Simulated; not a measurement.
# Photoemission of amorphous SiO, part 6 of 7

Aim: make a small model of amorphous SiO and see how disorder spreads its core levels and valence spectrum.

DFT, LDA, plane-wave PAW, default files, scalar-relativistic.

So far. Step 5 (Dynamics at 300 K): Beyond half the shortest lattice vector, 4.0 Å, g(r) counts periodic images.

### 7. Valence states

First the ground state, then the DOS by atom and shell, which the cross sections turn into spectra.

Contents of input.yaml:

```yaml
crystal:
  lattice:
    - [7.9933902033, 0.0, 0.0]
    - [0.0, 7.9933902033, 0.0]
    - [0.0, 0.0, 7.9933902033]
  atoms:
    - { symbol: Si, position: [-0.0121912543, 0.5598740951, 0.766156001] }
    - { symbol: Si, position: [0.8103654333, 0.080528993, 0.3453916216] }
    - { symbol: Si, position: [0.4928881988, 0.3521221415, 0.7932691308] }
    - { symbol: Si, position: [0.198587059, 0.3813503096, 0.2267610823] }
    - { symbol: Si, position: [0.4437234328, 0.6526606384, 0.6215424284] }
    - { symbol: Si, position: [0.9821908698, 0.2612846459, -0.0725457261] }
    - { symbol: Si, position: [1.1480499794, 0.7749854429, 0.2492340383] }
    - { symbol: Si, position: [1.0998559772, 0.0410122746, 0.3919191362] }
    - { symbol: Si, position: [0.1930432532, 0.8169598588, 0.67984369] }
    - { symbol: Si, position: [0.887305984, 0.8521590105, 0.1749929361] }
    - { symbol: Si, position: [0.3434004656, 0.8668557201, 0.0511112459] }
    - { symbol: Si, position: [0.6174341597, 0.6738349062, 0.9491687484] }
    - { symbol: Si, position: [0.6558105842, 0.1376671305, 0.1090807154] }
    - { symbol: Si, position: [0.6847468947, 0.4004679667, 0.5708535776] }
    - { symbol: Si, position: [0.4601165837, 0.3408509222, 0.0774595941] }
    - { symbol: O, position: [0.8589108019, 0.500924216, 0.616429623] }
    - { symbol: O, position: [1.1485276354, 0.9962566847, 0.5891992936] }
    - { symbol: O, position: [0.4547170407, 0.6956292772, 0.0653016496] }
    - { symbol: O, position: [0.6077763038, 0.4671592712, -0.0458017124] }
    - { symbol: O, position: [1.0340162341, 0.3450688053, 0.1128764925] }
    - { symbol: O, position: [0.7874198745, 1.1843322846, -0.0471118035] }
    - { symbol: O, position: [1.205777021, 0.2227819014, 0.3572559165] }
    - { symbol: O, position: [0.2626423679, 0.8799285269, 0.8642672948] }
    - { symbol: O, position: [0.5022598908, 1.0001026041, 0.0666511503] }
    - { symbol: O, position: [0.7269628417, 0.232924561, 0.4705051347] }
    - { symbol: O, position: [0.5885755922, 0.7261965723, 0.7566237497] }
    - { symbol: O, position: [0.5615085057, 0.5441918093, 0.4857148037] }
    - { symbol: O, position: [0.7891390048, 0.7391887683, 0.0267410851] }
    - { symbol: O, position: [0.354380947, 0.4957626817, 0.7306277035] }
    - { symbol: O, position: [1.1969032629, 0.5707086093, 0.303183963] }
kpoints:
  mp_grid: { grid: [2, 2, 2] }
scf:
  occupations: { method: fermi_dirac, width: 0.03 }
  n_extra_bands: 25
hamiltonian:
  xc: lda
  pseudopotentials: { kind: paw }
output:
  forces: true
  stress: true
  efg: { contact_densities: true }
  dos:
    projected:
      site_lists:
        Si: [0, 1, 2, 3, 4, 5, 6, 7, 8, 9, 10, 11, 12, 13, 14]
        O: [15, 16, 17, 18, 19, 20, 21, 22, 23, 24, 25, 26, 27, 28, 29]
    de: 0.05
    e_range: [-30, 12]
    method: { smearing: { sigma: 0.15, scheme: gaussian } }
  write_density: true
  write_potential: true
  elf: true
  volumetric_format: npy
```

Started as:

```console
dft run input.yaml --threads 3 --pin off --max-ram 8192MiB --backend cpu --events-out ev --progress --plain --runs-dir out
```

Numbers of over 12 decimals in the logs are rounded to 6 here.

Output:

```text
[...]
Crystal: 30 atoms, lattice volume = 510.732 Å³
Basis set: ecut = 420 eV, 9939 PW (Γ)
Bands: 100, of which v1, the nominal top of the filled ones, is band 75 counted from 1 (74 counted from 0)
Symmetry: 1 space group operations
[...]
k-points: 8
[...]
SCF iter   1: F=—  HF=-17467.947360 eV  |F-HF|=—  |Δ(HF+E_count)|=         —  Δρ=1.21e-2  dr2=1.15e0  ethr=1.77e-3  ⟨swp⟩=6.2  Hψ=3828  notcnv=0  defer=79
[...]
SCF iter  10: F=-17467.634368 eV  HF=-17467.634368 eV  |F-HF|=2.10e-8  |Δ(HF+E_count)|=   2.04e-7  Δρ=2.95e-6  dr2=8.74e-8  ethr=6.67e-11  ⟨swp⟩=19.2  Hψ=7254  notcnv=0
SCF 1 converged in 10 iterations: F = -17467.634368 eV  dr2 = 8.74e-8
[...]
SCF converged after 10 iterations
Free energy (F): -17467.634368 eV
[...]
Internal energy: -17467.634368 eV  (E = F + TS)
E sigma→0 (E₀):  -17467.634368 eV
Fermi energy:    4.674037 eV
[...]
--- Forces (eV/Å), atoms counted from 1 ---
  atom   1  Si     0.03006284    -0.00258380    -0.03457926
  atom   2  Si     0.00222253    -0.01082721     0.00169317
  atom   3  Si    -0.01556451     0.00598602    -0.00377562
  atom   4  Si     0.00405020    -0.01523115     0.01145651
  atom   5  Si    -0.01531779    -0.00321539     0.01827747
  atom   6  Si    -0.02989272     0.02449320    -0.00388598
  atom   7  Si    -0.00304724    -0.00082157     0.00466810
  atom   8  Si     0.00039720     0.01184615     0.01092265
  atom   9  Si    -0.02060376    -0.00041193     0.03094877
  atom  10  Si     0.00318349    -0.01579654     0.00611338
  atom  11  Si    -0.00587375     0.00030962     0.00056629
  atom  12  Si    -0.00907486    -0.01023869    -0.00319446
  atom  13  Si     0.00563710    -0.00683406    -0.01025880
  atom  14  Si     0.01552402     0.00515254     0.02737443
  atom  15  Si     0.00276260    -0.00806441    -0.00156078
  atom  16  O     -0.01192001    -0.01608314    -0.01533966
  atom  17  O     -0.00578347    -0.00560607    -0.01574564
  atom  18  O     -0.00098746     0.00092522    -0.01055884
  atom  19  O      0.01080735     0.00235690    -0.00305232
  atom  20  O      0.01433886     0.00926655     0.01575737
  atom  21  O     -0.00742782    -0.00087612     0.00065401
  atom  22  O      0.00194243     0.01019258    -0.00989100
  atom  23  O      0.03121250     0.00980169    -0.00824370
  atom  24  O     -0.01114130    -0.00077704     0.00585614
  atom  25  O     -0.00746643     0.02068677    -0.00188038
  atom  26  O      0.00704463     0.00269719     0.00029706
  atom  27  O     -0.00034592    -0.01237142    -0.01005686
  atom  28  O      0.00127862     0.02144658    -0.00728207
  atom  29  O      0.01514247    -0.01146102     0.00529319
  atom  30  O     -0.00114297    -0.00415380    -0.00062736
  max |Σ_I F_I| component: 1.92e-4 eV/Å
--- Stress (GPa, compression-positive) ---
       -3.813494      -3.211433      -0.113247
       -3.211433      -2.356555       0.238536
       -0.113247       0.238537      -0.418832
  P = ⅓ Tr σ = -2.1963 GPa (-21.963 kbar)
--- PAW observables at the nuclei: V_zz in 10²¹ V/m², potentials from the cell's mean, atoms counted from 1 ---
  atom   1  Si V_zz =   +11.486558   η = 0.1619   by run symmetry: allowed
            electrostatic potential = -1354.813630 V   contact ρ = 12703.888831 e/Å³
  atom   2  Si V_zz =    +5.417173   η = 0.9844   by run symmetry: allowed
            electrostatic potential = -1355.701119 V   contact ρ = 12692.996184 e/Å³
  atom   3  Si V_zz =    +8.759344   η = 0.8438   by run symmetry: allowed
            electrostatic potential = -1355.035604 V   contact ρ = 12694.399444 e/Å³
  atom   4  Si V_zz =    -2.522277   η = 0.8208   by run symmetry: allowed
            electrostatic potential = -1354.061668 V   contact ρ = 12684.957207 e/Å³
  atom   5  Si V_zz =    -6.214321   η = 0.0858   by run symmetry: allowed
            electrostatic potential = -1354.504253 V   contact ρ = 12689.451220 e/Å³
  atom   6  Si V_zz =    +7.500731   η = 0.9204   by run symmetry: allowed
            electrostatic potential = -1355.219693 V   contact ρ = 12699.802968 e/Å³
  atom   7  Si V_zz =    +4.864755   η = 0.1079   by run symmetry: allowed
            electrostatic potential = -1355.895534 V   contact ρ = 12691.713878 e/Å³
  atom   8  Si V_zz =    +2.756844   η = 0.1166   by run symmetry: allowed
            electrostatic potential = -1354.873827 V   contact ρ = 12689.379974 e/Å³
  atom   9  Si V_zz =    -3.642300   η = 0.5818   by run symmetry: allowed
            electrostatic potential = -1354.779247 V   contact ρ = 12691.309831 e/Å³
  atom  10  Si V_zz =    -6.140276   η = 0.5339   by run symmetry: allowed
            electrostatic potential = -1355.996152 V   contact ρ = 12696.710126 e/Å³
  atom  11  Si V_zz =    -3.946493   η = 0.7109   by run symmetry: allowed
            electrostatic potential = -1354.570364 V   contact ρ = 12686.572404 e/Å³
  atom  12  Si V_zz =    +3.184546   η = 0.2568   by run symmetry: allowed
            electrostatic potential = -1354.191446 V   contact ρ = 12683.289319 e/Å³
  atom  13  Si V_zz =    -4.706590   η = 0.4660   by run symmetry: allowed
            electrostatic potential = -1355.161493 V   contact ρ = 12689.570681 e/Å³
  atom  14  Si V_zz =    -2.452579   η = 0.7974   by run symmetry: allowed
            electrostatic potential = -1354.295893 V   contact ρ = 12685.463385 e/Å³
  atom  15  Si V_zz =   +10.923266   η = 0.7676   by run symmetry: allowed
            electrostatic potential = -1355.358441 V   contact ρ = 12695.826389 e/Å³
  atom  16  O  V_zz =    +7.927616   η = 0.5334   by run symmetry: allowed
            electrostatic potential = -617.458636 V   contact ρ = 2123.156573 e/Å³
  atom  17  O  V_zz =    +8.211369   η = 0.0754   by run symmetry: allowed
            electrostatic potential = -618.097825 V   contact ρ = 2123.530054 e/Å³
  atom  18  O  V_zz =    +5.394552   η = 0.9471   by run symmetry: allowed
            electrostatic potential = -618.017771 V   contact ρ = 2123.465382 e/Å³
  atom  19  O  V_zz =    -7.226318   η = 0.7417   by run symmetry: allowed
            electrostatic potential = -616.786711 V   contact ρ = 2123.922858 e/Å³
  atom  20  O  V_zz =    +7.607563   η = 0.4026   by run symmetry: allowed
            electrostatic potential = -617.921311 V   contact ρ = 2123.200032 e/Å³
  atom  21  O  V_zz =    +8.258206   η = 0.0539   by run symmetry: allowed
            electrostatic potential = -617.947815 V   contact ρ = 2124.119247 e/Å³
  atom  22  O  V_zz =    +9.339185   η = 0.1735   by run symmetry: allowed
            electrostatic potential = -617.734600 V   contact ρ = 2123.039333 e/Å³
  atom  23  O  V_zz =    +9.415189   η = 0.1368   by run symmetry: allowed
            electrostatic potential = -617.871998 V   contact ρ = 2122.303144 e/Å³
  atom  24  O  V_zz =   +10.033053   η = 0.3230   by run symmetry: allowed
            electrostatic potential = -617.687507 V   contact ρ = 2122.529281 e/Å³
  atom  25  O  V_zz =    +8.611924   η = 0.1240   by run symmetry: allowed
            electrostatic potential = -617.951517 V   contact ρ = 2123.415094 e/Å³
  atom  26  O  V_zz =    +8.306757   η = 0.1604   by run symmetry: allowed
            electrostatic potential = -617.674973 V   contact ρ = 2122.889226 e/Å³
  atom  27  O  V_zz =    +8.337329   η = 0.6101   by run symmetry: allowed
            electrostatic potential = -617.780679 V   contact ρ = 2123.742021 e/Å³
  atom  28  O  V_zz =    +8.300521   η = 0.2216   by run symmetry: allowed
            electrostatic potential = -617.392605 V   contact ρ = 2122.785854 e/Å³
  atom  29  O  V_zz =    +5.647333   η = 0.7183   by run symmetry: allowed
            electrostatic potential = -617.826075 V   contact ρ = 2124.369525 e/Å³
  atom  30  O  V_zz =    +9.804222   η = 0.2682   by run symmetry: allowed
            electrostatic potential = -617.732742 V   contact ρ = 2123.393023 e/Å³
--- Band table (eV; the first three rows and the last of 8) ---
  k-point 0: bands = [... 71 lower, 2.9599, 3.4862, 3.8683, 4.0191, 5.2582, 5.5869, 5.6252, 5.9979, ... 21 higher]
  k-point 1: bands = [... 71 lower, 3.0293, 3.5518, 3.8053, 3.8821, 5.2253, 5.6361, 5.8491, 5.9340, ... 21 higher]
  k-point 2: bands = [... 71 lower, 3.0818, 3.5485, 3.7361, 4.0986, 5.3795, 5.4547, 5.6089, 5.8506, ... 21 higher]
  k-point 7: bands = [... 71 lower, 2.9395, 3.5931, 3.7917, 4.0639, 5.2765, 5.4855, 5.6816, 5.9082, ... 21 higher]
```

Wall time 13 s (3 threads of Intel Xeon at 2.80GHz (Skylake/Cascade Lake), shared host); peak memory 1.2 GiB; 36 s of CPU time.

A gap read on the k-mesh alone can miss the band edges.

This step gave:

```yaml
pressure: -2.196 GPa
gap_on_the_k_mesh: 1.111 eV
zero_of_energy: valence-band maximum
share_of_occupied_states_in_no_projected_shell: 0.0139 of the occupied states in the window
```

The DOS has structure finer than the step of the table below, so its rows give means over 1 eV, whole bins alone (the curve runs from -24.3 to 5.48 eV). Peaks (eV: height): total -20.8: 18.2, -20.0: 26.7, -4.3: 25.1, 5.3: 14.9; O 2p -10.9: 4.82, -8.8: 6.15, -7.2: 9.11, -4.1: 21.4; Si 3p 1.8: 7.11, 3.4: 7.02, 4.4: 7.03, 5.3: 7.14; Si 3s -20.8: 2.46, -10.9: 3.14, -10.0: 2.60, -2.7: 2.55; O 2s -22.4: 4.13, -21.2: 8.96, -20.8: 13.0, -20.0: 20.5.

DOS against E, zero at the valence-band maximum; means over each step; values in states/eV/cell:

```csv
E (eV),total,O 2p,Si 3p,Si 3s,O 2s
-23,0.284,0.00749,0.0386,0.0584,0.178
-22,1.77,0.0465,0.241,0.361,1.11
-21,10.4,0.173,1.43,1.47,7.30
-20,17.1,0.162,2.91,0.808,13.1
-19,0.380,0.00301,0.0676,0.00294,0.304
-18,0,0,0,0,0
-17,0,0,0,0,0
-16,0,0,0,0,0
-15,0,0,0,0,0
-14,0,0,0,0,0
-13,0,0,0,0,0
-12,1.54,0.824,0.139,0.525,0.0408
-11,6.47,3.50,0.452,2.32,0.137
-10,6.40,3.52,0.770,1.88,0.173
-9,9.08,5.65,1.48,1.61,0.252
-8,9.09,5.82,2.17,0.743,0.241
-7,9.30,5.89,2.49,0.546,0.243
-6,14.8,9.93,3.42,0.876,0.397
-5,19.7,15.5,2.65,0.812,0.326
-4,20.4,17.2,1.71,0.970,0.242
-3,8.99,4.80,2.19,1.64,0.116
-2,6.09,1.97,3.03,0.834,0.0839
-1,3.64,0.773,2.40,0.298,0.0505
0,4.44,0.731,2.46,0.968,0.100
1,4.22,0.428,2.82,0.523,0.207
2,8.00,0.851,5.14,1.03,0.395
3,9.76,0.864,5.28,1.60,0.650
4,10.2,0.878,5.56,1.23,0.542
```

Sums over each group's atoms; a table of it gives point samples, which can step over narrow peaks. The DOS of the group by E, zero at the valence-band maximum; values in states/eV:

```
E (eV)  O: O 2p  Si: Si 3p  Si: Si 3s  O: O 2s
   -23        0     4.0e-5     6.1e-5   1.9e-4
   -22  0.00500     0.0259     0.0387    0.118
   -21    0.189       1.49       1.68     7.89
   -20    0.214       4.15       1.05     18.6
   -19        0     1.2e-5          0   5.6e-5
   -18        0          0          0        0
   -17        0          0          0        0
   -16        0          0          0        0
   -15        0          0          0        0
   -14        0          0          0        0
   -13        0          0          0        0
   -12    0.163     0.0278      0.101  0.00682
   -11     4.28      0.527       2.93    0.147
   -10     3.93      0.921       2.21    0.202
    -9     5.76       1.59       1.58    0.274
    -8     7.01       2.58      0.871    0.272
    -7     5.15       2.21      0.368    0.177
    -6     9.78       3.75      0.943    0.386
    -5     15.4       2.61      0.766    0.300
    -4     18.8       1.68      0.901    0.231
    -3     4.45       2.38       1.73    0.125
    -2     2.62       4.25       1.08    0.120
    -1     1.08       2.79      0.360   0.0586
     0    0.853       2.75       1.43    0.108
     1    0.292       2.08      0.328    0.138
     2    0.874       4.88      0.884    0.371
     3    0.878       5.31       1.73    0.716
     4    0.733       4.92       1.02    0.506
     5    0.967       5.70      0.947    0.574
```

Simulated valence spectra by photon energy, shown to 13 eV, since a deeper line would dwarf them at some energies; the 100 % can be that line's tail at the edge; this run's widths, added to any smearing of the DOS itself: Gaussian 0.15 eV, Lorentzian 0.05 eV. Table of intensity by binding energy, zero at the valence-band maximum; values in % of the maximum within 13 eV:

| binding energy (eV) | 21.2 eV | 100 eV | 1486.7 eV | 9251.7 eV |
| --- | --- | --- | --- | --- |
| -1 | 0.120 | 0.157 | 0.479 | 0.377 |
| 0 | 5.36 | 9.67 | 55.5 | 50.1 |
| 1 | 6.05 | 8.92 | 24.2 | 15.1 |
| 2 | 13.8 | 18.7 | 54.0 | 40.1 |
| 3 | 22.3 | 25.7 | 67.6 | 58.1 |
| 4 | 89.0 | 88.6 | 77.4 | 40.1 |
| 5 | 74.9 | 76.2 | 74.9 | 38.4 |
| 6 | 48.8 | 53.0 | 77.3 | 46.5 |
| 7 | 24.5 | 26.6 | 35.9 | 19.6 |
| 8 | 34.8 | 37.9 | 60.3 | 39.6 |
| 9 | 28.7 | 32.0 | 74.7 | 61.7 |
| 10 | 20.4 | 23.8 | 84.3 | 80.2 |
| 11 | 21.1 | 25.0 | 98.2 | 98.4 |
| 12 | - | 1.24 | 4.58 | 4.42 |

Maxima picked by a test of local sharpness, so broad peaks and shoulders can be missing; peaks within 0.45 eV of a curve's cut are left out. Valence peaks, by row, the first 40 of 55 rows:

```csv
photon energy (eV),binding energy (eV),height (% of the maximum within 13 eV),main shell,its share (%)
21.2,10.04,21.35,O 2p,95.11
21.2,9.34,29.09,O 2p,96.29
21.2,8.89,29.7,O 2p,96.89
21.2,7.94,36.01,O 2p,97.26
21.2,7.24,40.41,O 2p,97.57
21.2,6.79,24.44,O 2p,96.73
21.2,5.99,49.03,O 2p,97.39
21.2,5.44,66.71,O 2p,98.36
21.2,4.79,85.18,O 2p,98.89
21.2,4.24,100,O 2p,99.16
21.2,2.74,24.57,O 2p,93.75
21.2,2.09,14.18,O 2p,90.34
21.2,0.2904,8.071,O 2p,79.78
100,21.19,42.45,O 2s,87.67
100,20.79,61.18,O 2s,89.63
100,19.99,98.98,O 2s,92.65
100,10.94,25.92,O 2p,78.74
100,9.34,32.22,O 2p,83.09
100,8.89,33.02,O 2p,83.26
100,7.94,39.1,O 2p,85.56
100,7.24,43.64,O 2p,86.3
100,6.79,27.1,O 2p,83.33
100,5.99,53.2,O 2p,85.75
100,5.44,69.44,O 2p,90.27
100,4.79,86.25,O 2p,93.29
100,4.24,100,O 2p,94.72
100,2.74,29.36,O 2p,74.94
1487,22.39,202.8,O 2s,83.24
1487,21.19,426.8,O 2s,87.59
1487,20.79,615.7,O 2s,89.45
1487,19.99,964.7,O 2s,95.48
1487,10.94,100,Si 3s,81.99
1487,10.04,88.1,Si 3s,74.77
1487,9.39,85.87,Si 3s,71.73
1487,8.94,75.5,Si 3s,57.89
1487,6.09,78.23,Si 3s,34.99
1487,5.54,81.3,O 2p,31.31
1487,4.79,81.9,O 2p,41.31
1487,4.39,92.53,O 2p,42.08
1487,2.74,88.57,Si 3s,70.22
```

The intensity has structure finer than the step of the table below, so its rows give means over 1 eV, whole bins alone (the curve runs from -24.3 to 1.38 eV). Peaks (eV: height): Si K-beta -20.0: 80.0, -6.0: 97.3, -2.0: 94.4, -0.4: 99.9; Si K-beta, E along x -7.8: 81.0, -5.6: 104, -2.1: 98.7, -0.4: 84.9; Si K-beta, E along y -20.0: 93.6, -6.0: 91.6, -1.9: 79.6, -0.4: 108; Si K-beta, E along z -20.0: 80.1, -6.1: 99.0, -1.9: 107, -0.5: 109; Si L2,3 -10.9: 98.7, -10.0: 77.9, -9.4: 74.3, -2.7: 73.5.

Shapes are the site's partial DOS without matrix elements, which overweights lines from ligand s bands. Intensity against emission energy less the core level's binding energy, zero at the valence-band maximum; means over each step; 7 of 9 lines; values in % of the unpolarised maximum:

```csv
emission energy less the core level's binding energy (eV),Si K-beta,"Si K-beta, E along x","Si K-beta, E along y","Si K-beta, E along z","Si L2,3",O K,"O K, E along x"
-23,4.40,3.80,5.56,3.83,2.75,0.114,0.144
-22,11.5,10.1,14.1,10.5,11.9,0.294,0.375
-21,39.8,41.9,39.2,38.3,48.4,0.860,0.939
-20,66.1,57.5,73.8,66.9,26.9,0.820,0.639
-19,13.7,12.0,14.8,14.3,0.291,0.129,0.113
-18,2.85,2.62,3.06,2.89,0.0411,0.0868,0.0841
-17,1.57,1.49,1.63,1.57,0.0296,0.100,0.0976
-16,1.22,1.21,1.24,1.23,0.0291,0.125,0.122
-15,1.19,1.21,1.17,1.20,0.0355,0.167,0.161
-14,1.39,1.43,1.33,1.40,0.0533,0.243,0.233
-13,2.02,2.10,1.87,2.08,0.113,0.442,0.418
-12,6.53,6.56,5.57,7.44,17.6,4.80,4.50
-11,15.8,16.4,14.2,16.9,77.7,17.6,15.8
-10,26.4,29.3,24.6,25.2,63.4,18.9,16.9
-9,43.7,49.8,39.4,42.0,53.1,27.8,26.2
-8,64.7,73.1,57.6,63.3,25.3,30.6,28.3
-7,76.1,70.7,76.3,81.5,18.5,31.6,32.1
-6,92.7,97.3,88.8,91.9,29.1,50.2,50.7
-5,79.0,92.2,78.1,66.5,27.4,78.0,79.1
-4,57.4,67.1,59.4,45.8,32.5,82.4,90.3
-3,65.9,80.2,56.5,60.8,53.9,26.8,26.4
-2,83.0,86.1,70.4,92.5,28.5,11.3,11.5
-1,75.9,68.2,67.6,91.7,10.9,4.99,4.77
0,64.4,55.7,69.5,68.0,31.7,3.90,3.99
```

Window up to 5.5 eV. Shell moments, by row:

```csv
element,shell,occupied states an atom,centre of occupied part (eV),rms width of occupied part (eV),centre up to the window's top (eV),rms width up to the window's top (eV)
O,2s,1.629,-19.05,4.345,-16.97,7.733
O,2p,5.102,-5.956,2.653,-5.48,3.315
Si,3s,1.114,-9.06,6.21,-5.952,7.625
Si,3p,2.003,-7.118,6.357,-2.341,7.069
```

Valence density in the bc plane at fractional x = 0.193, with atoms of Si and O within 0.2 Å of it. It is the smooth field of the valence electrons, not physical close to the nuclei.

Values in e/Å³, 12 rows by 16 columns, each cell a mean:
```
0.1 0.0 0.0 0.0 0.0 0.0 0.0 0.0 0.0 0.0 0.0 0.0 0.2 0.5 0.7 0.3
0.1 0.0 0.0 0.0 0.0 0.0 0.0 0.0 0.0 0.0 0.0 0.1 0.3 1.3 1.9 0.7
0.1 0.0 0.0 0.0 0.0 0.0 0.0 0.1 0.1 0.1 0.1 0.2 0.3 0.7 0.8 0.3
0.5 0.2 0.0 0.0 0.0 0.0 0.0 0.1 0.1 0.1 0.2 0.3 0.2 0.1 0.4 0.6
3.2 0.8 0.1 0.0 0.0 0.0 0.0 0.0 0.0 0.0 0.1 0.3 0.3 0.3 0.9 2.7
1.9 0.6 0.1 0.1 0.1 0.0 0.0 0.0 0.0 0.0 0.0 0.1 0.1 0.2 0.4 1.5
0.4 0.3 0.6 1.4 0.9 0.2 0.1 0.1 0.1 0.2 0.1 0.1 0.1 0.1 0.2 0.3
0.3 0.4 1.9 5.6 3.9 0.8 0.2 0.4 1.9 3.2 1.1 0.3 0.2 0.3 0.3 0.3
0.2 0.2 0.7 1.9 1.6 0.6 0.2 0.8 3.4 5.5 2.0 0.5 0.2 0.4 0.4 0.3
0.1 0.1 0.1 0.2 0.3 0.2 0.2 0.4 0.6 0.8 0.4 0.3 0.4 0.5 0.3 0.1
0.0 0.0 0.0 0.1 0.1 0.3 0.3 0.2 0.1 0.1 0.1 0.2 0.3 0.4 0.3 0.1
0.0 0.0 0.0 0.0 0.1 0.1 0.1 0.1 0.0 0.0 0.0 0.1 0.1 0.2 0.2 0.1
```
Columns run along b (8.0 Å), rows up along c (8.0 Å). Atoms in or near the plane, at fractional coordinates: Si at (0.38, 0.23), Si at (0.82, 0.68), O at (0.22, 0.36), O at (0.57, 0.30).

ELF in the bc plane at fractional x = 0.193, with atoms of Si and O within 0.2 Å of it. It is the smooth field of the valence electrons, not physical close to the nuclei.

Values, 12 rows by 16 columns, each cell a mean:
```
0.17 0.03 0.16 0.25 0.14 0.06 0.02 0.01 0.01 0.01 0.01 0.05 0.28 0.55 0.64 0.51
0.29 0.03 0.18 0.39 0.28 0.09 0.02 0.03 0.04 0.05 0.04 0.10 0.47 0.78 0.82 0.75
0.08 0.02 0.04 0.14 0.12 0.04 0.03 0.09 0.10 0.08 0.19 0.35 0.38 0.61 0.64 0.36
0.54 0.47 0.14 0.02 0.01 0.01 0.06 0.14 0.11 0.09 0.39 0.72 0.41 0.23 0.28 0.46
0.79 0.80 0.34 0.03 0.01 0.00 0.02 0.05 0.04 0.06 0.36 0.73 0.55 0.29 0.69 0.78
0.78 0.59 0.13 0.15 0.24 0.10 0.01 0.01 0.02 0.02 0.10 0.29 0.33 0.24 0.47 0.72
0.41 0.26 0.51 0.75 0.77 0.51 0.08 0.13 0.42 0.45 0.22 0.09 0.19 0.27 0.29 0.40
0.45 0.47 0.79 0.55 0.72 0.70 0.22 0.49 0.78 0.76 0.70 0.37 0.52 0.83 0.85 0.80
0.51 0.33 0.63 0.74 0.77 0.51 0.18 0.64 0.73 0.55 0.79 0.50 0.26 0.59 0.76 0.72
0.16 0.08 0.15 0.25 0.28 0.17 0.19 0.32 0.62 0.63 0.50 0.38 0.57 0.71 0.59 0.32
0.12 0.03 0.02 0.06 0.20 0.33 0.33 0.23 0.14 0.12 0.16 0.51 0.84 0.87 0.73 0.41
0.08 0.03 0.04 0.06 0.09 0.13 0.14 0.09 0.03 0.01 0.05 0.19 0.35 0.38 0.33 0.21
```
Columns run along b (8.0 Å), rows up along c (8.0 Å). Atoms in or near the plane, at fractional coordinates: Si at (0.38, 0.23), Si at (0.82, 0.68), O at (0.22, 0.36), O at (0.57, 0.30).

(Continued in part 7 of 7.)

[Logs are printed without paths, hosts, clocks, repeated set-up lines and the standing remarks that a program may print on its own settings, such as how far it seeks lower states.]

[Hosts, paths, dates, database ids (printed as entryN), source tags and the programs' standing remarks are cut or masked in the printed files.]

[Maps of the electrostatic potential energy from the program leave out the sawtooth potential of an applied field or a dipole correction, so their vacuum need not be flat; work functions include it.]
